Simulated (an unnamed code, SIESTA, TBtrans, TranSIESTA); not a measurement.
# Transport through 2 layers of graphene between Cu(111) leads, 3.35 Å off each face (relaxed at zero bias, lead layers held)

A study of how the conductance of 2 layers of graphene between Cu(111) leads, 3.35 Å off each face (relaxed at zero bias, lead layers held) changes with the level of theory. The current runs along the third cell vector; the first and last atoms are layers of the leads.

Method: PBE, numerical atomic orbitals (DZP), PseudoDojo norm-conserving files converted to PSML; other levels are named step by step, in the first sound run; inputs show where later runs differ, in SIESTA 5.4.2, the unnamed code, TranSIESTA 5.4.2 and TBtrans 5.4.2.

In doubt: a PseudoDojo file used here is known to give poor structures and forces, which bears on pressures, cells, forces and phonons.

### Step 1. The structure

The cell holds 18 atoms: 14 Cu and 4 C. Its edges and angles: a = 2.574 Å, b = 2.574 Å, c = 37.350 Å, α = 90.0°, β = 90.0°, γ = 60.0°. Regions: left electrode layer, 3 atoms (3 Cu); scattering region, 12 atoms (8 Cu and 4 C); right electrode layer, 3 atoms (3 Cu). The structure's axis is c.

### Step 2. Relaxation with the leads held

Contact distances set the coupling to the leads, so they are relaxed before any transport step; the lead layers are held so that they stay copies of the electrode cell.

Input file RELAX.fdf:

```
SystemLabel RELAX
NumberOfAtoms 18
NumberOfSpecies 2
%block ChemicalSpeciesLabel
  1 29 Cu
  2 6 C
%endblock ChemicalSpeciesLabel
LatticeConstant 1.0 Ang
%block LatticeVectors
  2.573869 0.000000 0.000000
  1.286934 2.229036 0.000000
  0.000000 0.000000 37.350215
%endblock LatticeVectors
AtomicCoordinatesFormat Ang
%block AtomicCoordinatesAndAtomicSpecies
  0.000000 0.000000 1.050777 1
  1.286934 0.743012 3.152332 1
  2.573869 1.486024 5.253887 1
  0.000000 0.000000 7.355442 1
  1.286934 0.743012 9.456997 1
  2.573869 1.486024 11.558552 1
  2.573869 1.486024 14.908552 2
  0.000000 0.000000 14.908552 2
  1.286934 0.743012 18.238552 2
  2.573869 1.486024 18.238552 2
  1.286934 0.743012 21.588552 1
  2.573869 1.486024 23.690107 1
  0.000000 0.000000 25.791662 1
  1.286934 0.743012 27.893217 1
  2.573869 1.486024 29.994772 1
  0.000000 0.000000 32.096327 1
  1.286934 0.743012 34.197882 1
  2.573869 1.486024 36.299437 1
%endblock AtomicCoordinatesAndAtomicSpecies
XC.Functional GGA
XC.Authors PBE
PAO.BasisSize DZP
PAO.EnergyShift 0.01 Ry
PAO.SplitNorm 0.15
Mesh.Cutoff 300 Ry
ElectronicTemperature 800 K
Spin non-polarized
MaxSCFIterations 70
SCF.MustConverge true
SCF.DM.Tolerance 0.0002
SCF.H.Tolerance 0.002 eV
SCF.Mixer.Method Pulay
SCF.Mixer.Weight 0.05
SCF.Mixer.History 10
WriteMullikenPop 1
%block kgrid.MonkhorstPack
  10 0 0 0.0
  0 10 0 0.0
  0 0 2 0.0
%endblock kgrid.MonkhorstPack
Diag.ParallelOverK true
MD.TypeOfRun Broyden
MD.Steps 40
MD.MaxForceTol 0.05 eV/Ang
MD.MaxDispl 0.15 Ang
Geometry.Must.Converge false
WriteForces true
WriteMDXmol true
%block Geometry.Constraints
  atom [1 -- 3]
  atom [16 -- 18]
%endblock Geometry.Constraints
```

Launch:

```sh
$ OMP_NUM_THREADS=1 mpirun -n 8 siesta RELAX.fdf > relax.out
```

What it wrote:

```text
[set-up: chosen lines alone; mixer, timer, moment and ruler lines and repeats of a warning are left out throughout]
                           *  WELCOME TO SIESTA  *
reinit: Reading from file RELAX.fdf
reinit: System Label: RELAX
Semicore shell(s) with  8 electrons included in the valence for Cu
%block PAO.Basis                 # Define Basis set
# WARNING: This information might be incomplete!
Cu                    5                    # Species label, number of l-shells
 n=3   0   1                         # n, l, Nzeta
   2.152
   1.000
 n=4   0   2                         # n, l, Nzeta
   6.292      4.520
   1.000      1.000
 n=3   1   1                         # n, l, Nzeta
   2.384
   1.000
 n=4   1   1                         # n, l, Nzeta
   6.292
   1.000
 n=3   2   2                         # n, l, Nzeta
   4.057      2.474
   1.000      1.000
C                     2                    # Species label, number of l-shells
 n=2   0   2                         # n, l, Nzeta
   4.484      3.048
   1.000      1.000
 n=2   1   2 P   1                   # n, l, Nzeta, Polarization, NzetaPol
   5.436      3.692
   1.000      1.000
%endblock PAO.Basis
siesta: System type = bulk
initatomlists: Number of atoms, orbitals, and projectors:     18   318   284
redata: Spin configuration                          = none
redata: Mesh Cutoff                                 =   300.0000 Ry
redata: Max. number of SCF Iter                     =       70
Total number of electrons:   282.000000
siesta: k-grid: Number of k-points = 116
  [ 1 -- 3 ]
  [ 16 -- 18 ]
                        Begin Broyden opt. move =      0
Attempting to read DM from file... Failed...
InitMesh: MESH = 24 x 24 x 400 = 230400
InitMesh: Mesh cutoff (required, used) =   300.000   316.983 Ry
[...]
iscf     Eharris(eV)        E_KS(eV)     FreeEng(eV)     dDmax    Ef(eV) dHmax(eV)
   scf:    1   -60774.951828   -68855.471977   -68856.057215  2.708971  3.284792719.465420
   scf:    2   466043.249434    93136.203865    93136.134732 48.158796  4.372903**********
   scf:    3   -18210.614924   -67736.711465   -67736.881618 48.616133  2.270407866.020328
   scf:    4   -70295.034592   -72418.038340   -72418.282843  1.550164  1.103070147.413825
   scf:    5   -71550.825137   -72257.792427   -72257.967756  0.381255  0.458265243.194015
   scf:    6   -72453.615244   -72743.234514   -72743.382014  0.277040  0.238886101.714869
   scf:    7   -72572.605925   -72702.230416   -72702.345771  0.100421  0.230142121.602634
   scf:    8   -72846.165176   -72784.086888   -72784.216105  0.206961 -0.170415 89.495902
   scf:    9   -72722.868759   -72760.587051   -72760.705645  0.261971 -0.530000118.976576
   scf:   10   -72542.277924   -72667.192199   -72667.285872  0.257428 -1.010035157.164619
   scf:   11   -72874.600937   -72783.584175   -72783.684548  0.144958 -1.390335 99.745978
   scf:   12   -72893.696656   -72864.287223   -72864.369992  0.066808 -1.547734 22.834500
[... 159 or more further cycles, with the geometry moves between them ...]
   scf:    3   -72927.733948   -72869.709178   -72869.784553  3.824513 -1.656756  2.704273
   scf:    4   -72869.681196   -72869.726347   -72869.801675  0.001867 -1.657774  1.919709
   scf:    5   -72869.745730   -72869.753753   -72869.829109  0.000855 -1.657871  1.320006
   scf:    6   -72869.755945   -72869.755546   -72869.831057  0.000372 -1.656788  1.234109
   scf:    7   -72869.757909   -72869.756796   -72869.832375  0.000256 -1.656243  1.137190
   scf:    8   -72869.763303   -72869.760335   -72869.836090  0.000417 -1.654815  0.831624
   scf:    9   -72869.761869   -72869.761125   -72869.836945  0.000148 -1.654230  0.746791
   scf:   10   -72869.765098   -72869.763730   -72869.839916  0.000765 -1.651169  0.305016
mix: Pulay -- inversion failed, > SVD [rank/size] 4 / 9
   scf:   11   -72869.763984   -72869.763866   -72869.840092  0.000089 -1.650866  0.250089
   scf:   12   -72869.763843   -72869.764043   -72869.840493  0.000438 -1.649194  0.007478
   scf:   13   -72869.764047   -72869.764045   -72869.840495  0.000042 -1.649214  0.003116
   scf:   14   -72869.764033   -72869.764039   -72869.840495  0.000039 -1.649169  0.000713
SCF Convergence by DM+H criterion
max |DM_out - DM_in|         :     0.0000388389
max |H_out - H_in|      (eV) :     0.0007129907
SCF cycle converged after 14 iterations
[...]
siesta: E_KS(eV) =           -72869.7640
[...]
Max    0.049209    constrained
[...]
outcoor: Relaxed atomic coordinates (Ang):
[...]
siesta: Final energy (eV):
siesta:  Band Struct. =  -10115.981477
siesta:       Kinetic =   33548.657149
siesta:       Hartree =  117218.834552
siesta:         Edftu =       0.000000
siesta:       Eso     =       0.000000
siesta:    Ext. field =       0.000000
siesta:         Exch. =   -8640.787268
siesta:         Corr. =    -466.725023
siesta:     Bulk bias =       0.000000
siesta:   Exch.-corr. =   -9107.512291
siesta:  Ion-electron = -268671.942188
siesta:       Ion-ion =   54142.198740
siesta:       Ekinion =       0.000000
siesta: D3 dispersion =       0.000000
siesta:         Total =  -72869.764039
siesta:         Fermi =      -1.649169
[...]
WARNING: BASIS_ENTHALPY and BASIS_HARRIS_ENTHALPY files are deprecated. They will be removed in future releases.
[...]
Mulliken Atomic Populations:
Atom #   charge [q] valence [e]  Species
     1     0.000583   18.999417  Cu
     2    -0.000727   19.000727  Cu
     3     0.001299   18.998701  Cu
     4    -0.002317   19.002317  Cu
     5    -0.071340   19.071340  Cu
     6     0.039813   18.960187  Cu
     7     0.012010    3.987990  C
     8     0.020720    3.979280  C
     9     0.009133    3.990867  C
    10     0.023430    3.976570  C
    11     0.033172   18.966828  Cu
    12    -0.064474   19.064474  Cu
    13    -0.002357   19.002357  Cu
    14     0.000171   18.999829  Cu
    15     0.001555   18.998445  Cu
    16     0.000392   18.999608  Cu
    17    -0.000825   19.000825  Cu
    18    -0.000236   19.000236  Cu
--------------------
 Total     0.000000
[...]
Job completed
Job completed
```

Wall time 8.9 min (8 MPI ranks of Intel Xeon Platinum 8488C (Sapphire Rapids), shared host); peak memory 1.6 GiB.

Step by step:

```
step  energy less that of the first step (eV)
   1                                   0.0000
   2                                  -0.0014
   3                                  -0.0041
   4                                  -0.0168
   5                                  -0.0173
   6                                  -0.0166
   7                                  -0.0232
   8                                  -0.0233
   9                                  -0.0265
  10                                  -0.0280
  11                                  -0.0306
```

The atoms that moved most (Å):

```
atom      dx      dy      dz  length
  C8   0.000   0.000  -0.082   0.082
  C7   0.000   0.000  -0.079   0.079
Cu11  -0.002  -0.001   0.078   0.078
 Cu6  -0.001  -0.001  -0.075   0.075
 C10   0.000   0.000   0.074   0.074
  C9   0.000   0.000   0.074   0.074
 Cu5   0.000   0.000  -0.027   0.027
Cu12   0.000   0.000   0.024   0.024
```

Numbers from this step:

| Item | Value |
| --- | --- |
| free energy | -72869.8405 eV |
| Fermi energy | -1.649 eV |
| orbitals | 318 |
| largest force component on a free atom | 0.04921 eV/Å |
| geometry steps | 12 |

The path lists 11 of the run's 12 geometries; the energy of the last one is missing from the table. From the first geometry to the last the energy changes by -0.0318 eV.

(Continued in part 2 of 6.)

[Logs are printed without paths, hosts, clocks, repeated set-up lines and the standing remarks that a program may print on its own settings, such as how far it seeks lower states.]

[Hosts, paths, dates, database ids (printed as entryN), source tags and the programs' standing remarks are cut or masked in the printed files.]

[The hand estimate by Mott's formula is printed only where it lies within 25 % of the full integral.]
